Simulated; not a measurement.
# Simulated STM of Pt(110)-(1x2)-Sb, longbridge site, part 3 of 3

What would an STM show on Pt(110)-(1x2)-Sb, longbridge site at several biases?

Plane-wave DFT, r2SCAN, built-in PAW (the session's first sound run).

So far, work function, upper face (eV): step 2 (relaxing the slab) 4.46; step 3 (band densities for the images) 4.50.

### Step 4. Another functional: hamiltonian.xc = "lda"

This step: plane-wave DFT, LDA, built-in PAW; Tersoff-Hamann images, but for the change named below.

The geometry is kept and the functional is LDA; other changes against the main runs: but for the change named below files and cutoff 500 → 420.

The input, input.yaml:

```yaml
crystal:
  lattice:
    - [7.84, 0.0, 0.0]
    - [0.0, 2.7718585823, 0.0]
    - [0.0, 0.0, 24.5495586338]
  atoms:
    - { symbol: Pt, position: [0.0, 0.0, 0.346238404] }
    - { symbol: Pt, position: [0.5, 0.0, 0.346238404] }
    - { symbol: Pt, position: [0.25, 0.5, 0.4026927506] }
    - { symbol: Pt, position: [0.75, 0.5, 0.4026927506] }
    - { symbol: Pt, position: [-0.0057491718, 0.0, 0.4604540149] }
    - { symbol: Pt, position: [0.5057491718, 0.0, 0.4604540149] }
    - { symbol: Pt, position: [0.25, 0.5, 0.5157202796] }
    - { symbol: Pt, position: [0.75, 0.5, 0.5253161262] }
    - { symbol: Pt, position: [0.0092349701, 0.0, 0.5740650544] }
    - { symbol: Pt, position: [0.4907650299, 0.0, 0.5740650544] }
    - { symbol: Sb, position: [0.25, 0.0, 0.6461191025] }
kpoints:
  mp_grid: { grid: [8, 22, 1] }
hamiltonian:
  xc: lda
scf:
  occupations: { method: fermi_dirac, width: 0.05 }
  convergence: { dr2_threshold: 1.0e-09 }
  n_extra_bands: 23
efield:
  axis: 3
  dipole_correction: true
  ramp_position: 0.97
  ramp_width: 0.06
output:
  band_densities: [{ e_range: [-0.5, 0] }, { e_range: [0, 0.5] }]
  write_potential: true
  write_density: true
  volumetric_format: npy
```

Started as:

```bash
> dft run input.yaml --threads 4 --pin off --max-ram 12288MiB --backend cpu --events-out ev --progress --plain --runs-dir out
```

Numbers of over 12 decimals in the logs are rounded to 6 here.

Output:

```text
[...]
Crystal: 11 atoms, lattice volume = 533.496 Å³
Basis set: ecut = 420 eV, 10409 PW (Γ)
Bands: 121, of which v1, the nominal top of the filled ones, is band 98 counted from 1 (97 counted from 0)
Symmetry: 4 space group operations
[...]
k-points: 60 of 176
[...]
SCF iter   1: F=—  HF=-128780.570626 eV  |F-HF|=—  |Δ(HF+E_count)|=         —  Δρ=1.15e-2  dr2=6.61e0  ethr=1.77e-3  p=0.066 e·Å  D=2.25e-2 V/Å  ΔV_dip=-0.55 eV  dr2_dipole=1.92e0  V_vac-E_F(+/−)=4.76/5.31 eV  ⟨swp⟩=8.1  Hψ=31691  notcnv=0  defer=419
[...]
SCF iter  14: F=-128780.435076 eV  HF=-128780.435076 eV  |F-HF|=5.53e-10  |Δ(HF+E_count)|=  1.16e-10  Δρ=1.27e-7  dr2=2.33e-10  ethr=1.00e-12  p=0.129 e·Å  D=4.38e-2 V/Å  ΔV_dip=-1.08 eV  dr2_dipole=1.93e-11  V_vac-E_F(+/−)=4.67/5.75 eV  ⟨swp⟩=3.0  Hψ=12827  notcnv=0
SCF 1 converged in 14 iterations: F = -128780.435076 eV  dr2 = 2.33e-10
[...]
SCF converged after 14 iterations
Free energy (F): -128780.435076 eV
[...]
Internal energy: -128780.284624 eV  (E = F + TS)
E sigma→0 (E₀):  -128780.359850 eV
Entropy (-TS):   -0.150452 eV (-13.677 meV/atom)
Fermi energy:    3.505466 eV
Dipole field:    D = 0.043813 V/Å  (p = 0.129172 e·Å, saw-weighted, corrected)
Work function:   Φ+ = 4.6747 eV   Φ− = 5.7503 eV
[...]
--- Band table (eV; the first three rows and the last of 60) ---
  k-point 0: bands = [... 94 lower, 3.2012, 3.2799, 3.3143, 3.3495, 3.3930, 3.4573, 3.5263, 3.5746, ... 19 higher]
  k-point 1: bands = [... 94 lower, 3.0596, 3.2291, 3.2576, 3.2808, 3.3622, 3.4821, 3.5406, 3.7314, ... 19 higher]
  k-point 2: bands = [... 94 lower, 2.9964, 3.0287, 3.1761, 3.1828, 3.3886, 3.4640, 3.6315, 3.7234, ... 19 higher]
  k-point 59: bands = [... 94 lower, 3.7323, 3.7608, 3.7703, 5.2320, 5.3322, 5.3635, 5.4347, 5.8289, ... 19 higher]
--- Band densities, each state counted as filled ---
  window                                       electrons  max residual (eV)  cut levels
  e_range: [-0.5, 0]                            9.500000             4.7e-6           0
  e_range: [0, 0.5]                             6.000000             3.3e-5           0
```

The job ended after 3.5 min (4 threads of Arm Neoverse V1, shared host; peak memory 4.1 GiB).

This step gave:

| Item | Value |
| --- | --- |
| energy at zero smearing | -128780.3598 eV |
| work function, upper face | 4.675 eV |
| work function, lower face | 5.750 eV |
| dipole along the normal | 0.1292 e·Å |
| decay constant at -0.5 V | 1.249 Å⁻¹ |
| decay constant at +0.5 V | 1.212 Å⁻¹ |
| step between the vacuum levels | -1.076 eV |

The work function comes to 4.67 eV, +0.17 eV from the first level.

### Step 5. Another functional: hamiltonian.xc = "pbe"

This step: plane-wave DFT, PBE, built-in PAW; Tersoff-Hamann images, but for the change named below.

The geometry is kept and the functional is PBE; other changes against the main runs: but for the change named below files and cutoff 500 → 420.

Edit input.yaml of step 4 so:

```diff
@@ -20,3 +20,3 @@
 hamiltonian:
-  xc: lda
+  xc: pbe
 scf:
```

Output:

```text
[...]
Crystal: 11 atoms, lattice volume = 533.496 Å³
Basis set: ecut = 420 eV, 10409 PW (Γ)
Bands: 121, of which v1, the nominal top of the filled ones, is band 98 counted from 1 (97 counted from 0)
Symmetry: 4 space group operations
[...]
k-points: 60 of 176
[...]
SCF iter   1: F=—  HF=-131711.175082 eV  |F-HF|=—  |Δ(HF+E_count)|=         —  Δρ=1.10e-2  dr2=6.93e0  ethr=1.77e-3  p=0.066 e·Å  D=2.25e-2 V/Å  ΔV_dip=-0.55 eV  dr2_dipole=2.05e0  V_vac-E_F(+/−)=4.44/5.00 eV  ⟨swp⟩=7.9  Hψ=30942  notcnv=0  defer=460
[...]
SCF iter  14: F=-131711.062247 eV  HF=-131711.062247 eV  |F-HF|=1.46e-10  |Δ(HF+E_count)|=  1.75e-10  Δρ=1.29e-7  dr2=3.49e-10  ethr=1.00e-12  p=0.118 e·Å  D=4.00e-2 V/Å  ΔV_dip=-0.98 eV  dr2_dipole=3.17e-11  V_vac-E_F(+/−)=4.39/5.37 eV  ⟨swp⟩=2.9  Hψ=13073  notcnv=0
SCF 1 converged in 14 iterations: F = -131711.062247 eV  dr2 = 3.49e-10
[...]
SCF converged after 14 iterations
Free energy (F): -131711.062247 eV
[...]
Internal energy: -131710.914141 eV  (E = F + TS)
E sigma→0 (E₀):  -131710.988194 eV
Entropy (-TS):   -0.148106 eV (-13.464 meV/atom)
Fermi energy:    3.852393 eV
Dipole field:    D = 0.040001 V/Å  (p = 0.117934 e·Å, saw-weighted, corrected)
Work function:   Φ+ = 4.3872 eV   Φ− = 5.3692 eV
[...]
--- Band table (eV; the first three rows and the last of 60) ---
  k-point 0: bands = [... 94 lower, 3.5438, 3.6135, 3.6734, 3.6794, 3.7422, 3.7939, 3.8712, 3.9117, ... 19 higher]
  k-point 1: bands = [... 94 lower, 3.4006, 3.5697, 3.5945, 3.6309, 3.6961, 3.8254, 3.8900, 4.0817, ... 19 higher]
  k-point 2: bands = [... 94 lower, 3.3331, 3.3688, 3.5102, 3.5210, 3.7334, 3.8120, 3.9794, 4.0753, ... 19 higher]
  k-point 59: bands = [... 94 lower, 4.0820, 4.1085, 4.1153, 5.5940, 5.6906, 5.7252, 5.7964, 6.1982, ... 19 higher]
--- Band densities, each state counted as filled ---
  window                                       electrons  max residual (eV)  cut levels
  e_range: [-0.5, 0]                            9.386364             4.6e-6           0
  e_range: [0, 0.5]                             5.977273             3.9e-5           0
```

Elapsed: 3.4 min, on 4 threads; peak memory 4.2 GiB.

This step gave:

```
energy at zero smearing        : -131710.9882 eV
work function, upper face      : 4.387 eV
work function, lower face      : 5.369 eV
dipole along the normal        : 0.1179 e·Å
decay constant at -0.5 V       : 1.208 Å⁻¹
decay constant at +0.5 V       : 1.166 Å⁻¹
step between the vacuum levels : -0.9820 eV
```

The work function comes to 4.39 eV, -0.12 eV from the first level.

### Step 6. The same run with other settings

This step: plane-wave DFT, r2SCAN, built-in PAW; Tersoff-Hamann images.

A run with a changed input: it repeats the earlier run that gave the images with kpoints.mp_grid.grid from [8, 22, 1] to [2, 6, 1]; its output block differs too.

Edit input.yaml of step 5 so:

```diff
@@ -18,5 +18,5 @@
 kpoints:
-  mp_grid: { grid: [8, 22, 1] }
+  mp_grid: { grid: [2, 6, 1] }
 hamiltonian:
-  xc: pbe
+  xc: r2scan
 scf:
```

Output:

```text
[...]
Crystal: 11 atoms, lattice volume = 533.496 Å³
Basis set: ecut = 500 eV, 13427 PW (Γ), exchange–correlation on 240×96×720 points (64 copies of the dense FFT grid, shifted against one another)
Bands: 121, of which v1, the nominal top of the filled ones, is band 98 counted from 1 (97 counted from 0)
Symmetry: 4 space group operations
[...]
k-points: 8 of 12
[...]
SCF iter   1: F=—  HF=-131863.130059 eV  |F-HF|=—  |Δ(HF+E_count)|=         —  Δρ=1.40e-2  dr2=8.04e0  dr2_τ=1.87e-1  ethr=1.77e-3  p=0.066 e·Å  D=2.25e-2 V/Å  ΔV_dip=-0.55 eV  dr2_dipole=2.88e0  V_vac-E_F(+/−)=4.83/5.38 eV  ⟨swp⟩=8.1  Hψ=4150  notcnv=0  defer=46
[...]
SCF iter  18: F=-131863.063629 eV  HF=-131863.063629 eV  |F-HF|=1.02e-9  |Δ(HF+E_count)|=  2.91e-10  Δρ=1.68e-7  dr2=6.56e-10  dr2_τ=1.94e-11  ethr=1.00e-12  p=0.100 e·Å  D=3.40e-2 V/Å  ΔV_dip=-0.84 eV  dr2_dipole=4.37e-12  V_vac-E_F(+/−)=4.48/5.31 eV  ⟨swp⟩=5.1  Hψ=1733  notcnv=0
SCF 1 converged in 18 iterations: F = -131863.063629 eV  dr2 = 6.56e-10
[...]
SCF converged after 18 iterations
[...]
Free energy (F): -131863.063629 eV
[...]
Internal energy: -131862.964632 eV  (E = F + TS)
E sigma→0 (E₀):  -131863.014131 eV
Entropy (-TS):   -0.098996 eV (-9.000 meV/atom)
Fermi energy:    3.754569 eV
Dipole field:    D = 0.034046 V/Å  (p = 0.100376 e·Å, saw-weighted, corrected)
Work function:   Φ+ = 4.4756 eV   Φ− = 5.3114 eV
[...]
--- Band table (eV; the first three rows and the last of 8) ---
  k-point 0: bands = [... 94 lower, 3.4122, 3.4651, 3.5109, 3.5929, 3.6543, 3.6672, 3.7768, 3.7792, ... 19 higher]
  k-point 1: bands = [... 94 lower, 3.1121, 3.1192, 3.3274, 3.3618, 3.5665, 3.8432, 4.1268, 4.2134, ... 19 higher]
  k-point 2: bands = [... 94 lower, 3.3450, 3.4116, 3.6638, 3.8223, 4.0185, 4.0837, 4.2576, 4.7739, ... 19 higher]
  k-point 7: bands = [... 94 lower, 3.9787, 4.0045, 4.0186, 5.6031, 5.7161, 5.7674, 5.8400, 6.2574, ... 19 higher]
--- Band densities, each state counted as filled ---
  window                                       electrons  max residual (eV)  cut levels
  e_range: [-0.5, 0]                            8.000000             2.9e-6           0
  e_range: [0, 0.5]                             7.166667             9.1e-5           0
```

The job ended after 66 s (4 threads; peak memory 2.7 GiB).

```csv
quantity,this run,earlier run,difference
"work function, upper face (eV)",4.476,4.504,-0.028
"work function, lower face (eV)",5.311,5.408,-0.096
dipole along the normal (e·Å),0.1004,0.1086,-0.0082
decay constant at -0.5 V (Å⁻¹),1.260,1.254,0.0059
decay constant at +0.5 V (Å⁻¹),1.222,1.228,-0.0058
```

What moves beyond 0.01 in its unit (for the dipole 0.5 % and 5e-5 e·Å): dipole along the normal (-0.00822 e·Å), work function, lower face (-0.0964 eV) and work function, upper face (-0.028 eV).

The change shows in the results, which are not taken further.

### Step 7. Varying the input: hamiltonian.xc = "revpbe"

This step: plane-wave DFT, r2SCAN, built-in PAW; Tersoff-Hamann images, but for the change named below.

Another changed input: it repeats the earlier run that gave the images with hamiltonian.xc from r2scan to revpbe; its output block differs too.

Edit input.yaml of step 6 so:

```diff
@@ -18,5 +18,5 @@
 kpoints:
-  mp_grid: { grid: [2, 6, 1] }
+  mp_grid: { grid: [8, 22, 1] }
 hamiltonian:
-  xc: r2scan
+  xc: revpbe
 scf:
```

Output:

```text
[...]
Crystal: 11 atoms, lattice volume = 533.496 Å³
Basis set: ecut = 420 eV, 10409 PW (Γ)
Bands: 121, of which v1, the nominal top of the filled ones, is band 98 counted from 1 (97 counted from 0)
Symmetry: 4 space group operations
[...]
k-points: 60 of 176
[...]
SCF iter   1: F=—  HF=-131815.820729 eV  |F-HF|=—  |Δ(HF+E_count)|=         —  Δρ=1.11e-2  dr2=6.93e0  ethr=1.77e-3  p=0.066 e·Å  D=2.25e-2 V/Å  ΔV_dip=-0.55 eV  dr2_dipole=2.12e0  V_vac-E_F(+/−)=4.40/4.96 eV  ⟨swp⟩=7.9  Hψ=30910  notcnv=0  defer=487
[...]
SCF iter  14: F=-131815.715554 eV  HF=-131815.715554 eV  |F-HF|=3.20e-10  |Δ(HF+E_count)|=  2.04e-10  Δρ=1.23e-7  dr2=2.56e-10  ethr=1.00e-12  p=0.113 e·Å  D=3.82e-2 V/Å  ΔV_dip=-0.94 eV  dr2_dipole=1.68e-11  V_vac-E_F(+/−)=4.28/5.22 eV  ⟨swp⟩=3.0  Hψ=13435  notcnv=0
SCF 1 converged in 14 iterations: F = -131815.715554 eV  dr2 = 2.56e-10
[...]
SCF converged after 14 iterations
Free energy (F): -131815.715554 eV
[...]
Internal energy: -131815.567796 eV  (E = F + TS)
E sigma→0 (E₀):  -131815.641675 eV
Entropy (-TS):   -0.147758 eV (-13.433 meV/atom)
Fermi energy:    3.957310 eV
Dipole field:    D = 0.038187 V/Å  (p = 0.112586 e·Å, saw-weighted, corrected)
Work function:   Φ+ = 4.2833 eV   Φ− = 5.2208 eV
[...]
--- Band table (eV; the first three rows and the last of 60) ---
  k-point 0: bands = [... 94 lower, 3.6513, 3.7147, 3.7800, 3.7912, 3.8464, 3.8960, 3.9765, 4.0136, ... 19 higher]
  k-point 1: bands = [... 94 lower, 3.5037, 3.6762, 3.6964, 3.7418, 3.8004, 3.9293, 3.9947, 4.1911, ... 19 higher]
  k-point 2: bands = [... 94 lower, 3.4352, 3.4744, 3.6136, 3.6231, 3.8432, 3.9167, 4.0844, 4.1806, ... 19 higher]
  k-point 59: bands = [... 94 lower, 4.1861, 4.2128, 4.2194, 5.7023, 5.7982, 5.8369, 5.9078, 6.3098, ... 19 higher]
--- Band densities, each state counted as filled ---
  window                                       electrons  max residual (eV)  cut levels
  e_range: [-0.5, 0]                            9.318182             4.9e-6           0
  e_range: [0, 0.5]                             6.022727             5.2e-5           0
```

Run time: 3.4 min. Hardware: 4 threads; peak memory 4.2 GiB; 14 min of CPU time.

Numbers from this step:

```
energy at zero smearing        : -131815.6417 eV
work function, upper face      : 4.283 eV
work function, lower face      : 5.221 eV
dipole along the normal        : 0.1126 e·Å
decay constant at -0.5 V       : 1.178 Å⁻¹
decay constant at +0.5 V       : 1.138 Å⁻¹
step between the vacuum levels : -0.9375 eV
```

```csv
quantity,this run,earlier run,difference
"work function, upper face (eV)",4.283,4.504,-0.22
"work function, lower face (eV)",5.221,5.408,-0.19
dipole along the normal (e·Å),0.1126,0.1086,0.0040
decay constant at -0.5 V (Å⁻¹),1.178,1.254,-0.077
decay constant at +0.5 V (Å⁻¹),1.138,1.228,-0.089
```

What moves beyond 0.01 in its unit (for the dipole 0.5 % and 5e-5 e·Å): work function, upper face (-0.22 eV), work function, lower face (-0.187 eV), decay constant at +0.5 V (-0.0894 Å⁻¹), decay constant at -0.5 V (-0.0768 Å⁻¹) and dipole along the normal (+0.00399 e·Å).

### Step 8. Summary of results

| Quantity | Value |
| --- | --- |
| work function | 4.50 eV |
| filled states, sample bias -0.1 V, setpoint the mean density at 4 Å | corrugation 1.7 Å, highest over Sb |
| filled states, sample bias -0.5 V, setpoint the mean density at 4 Å | corrugation 1.7 Å, highest over Sb |
| filled states, sample bias -1 V, setpoint the mean density at 4 Å | corrugation 1.6 Å, highest over Sb |
| empty states, sample bias +0.1 V, setpoint the mean density at 4 Å | corrugation 1.3 Å, highest over Sb |
| empty states, sample bias +0.5 V, setpoint the mean density at 4 Å | corrugation 1.4 Å, highest over Sb |
| empty states, sample bias +1 V, setpoint the mean density at 4 Å | corrugation 1.5 Å, highest over Sb |

The bright spots lie over Sb in the filled states and over Sb in the empty states, with corrugations from 1.3 to 1.7 Å. Between 3 and 5 Å the density falls as exp(−2κz) with κ from 1.18 to 1.27 Å⁻¹, so the current drops by a factor of 11 to 13 per ångström. Windows of 0.1 eV or less hold few states of the mesh, so their images are sensitive to sampling. The Tersoff-Hamann model takes an s-wave tip and leaves out forces between tip and sample. Images nearer than 3 Å are at the edge of what it can describe. The in-plane cell was held at the value typed in, not relaxed. Spin-orbit coupling is left out, which matters for the bands of elements this heavy.

[Logs are printed without paths, hosts, clocks, repeated set-up lines and the standing remarks that a program may print on its own settings, such as how far it seeks lower states.]

[Hosts, paths, dates, database ids (printed as entryN), source tags and the programs' standing remarks are cut or masked in the printed files.]
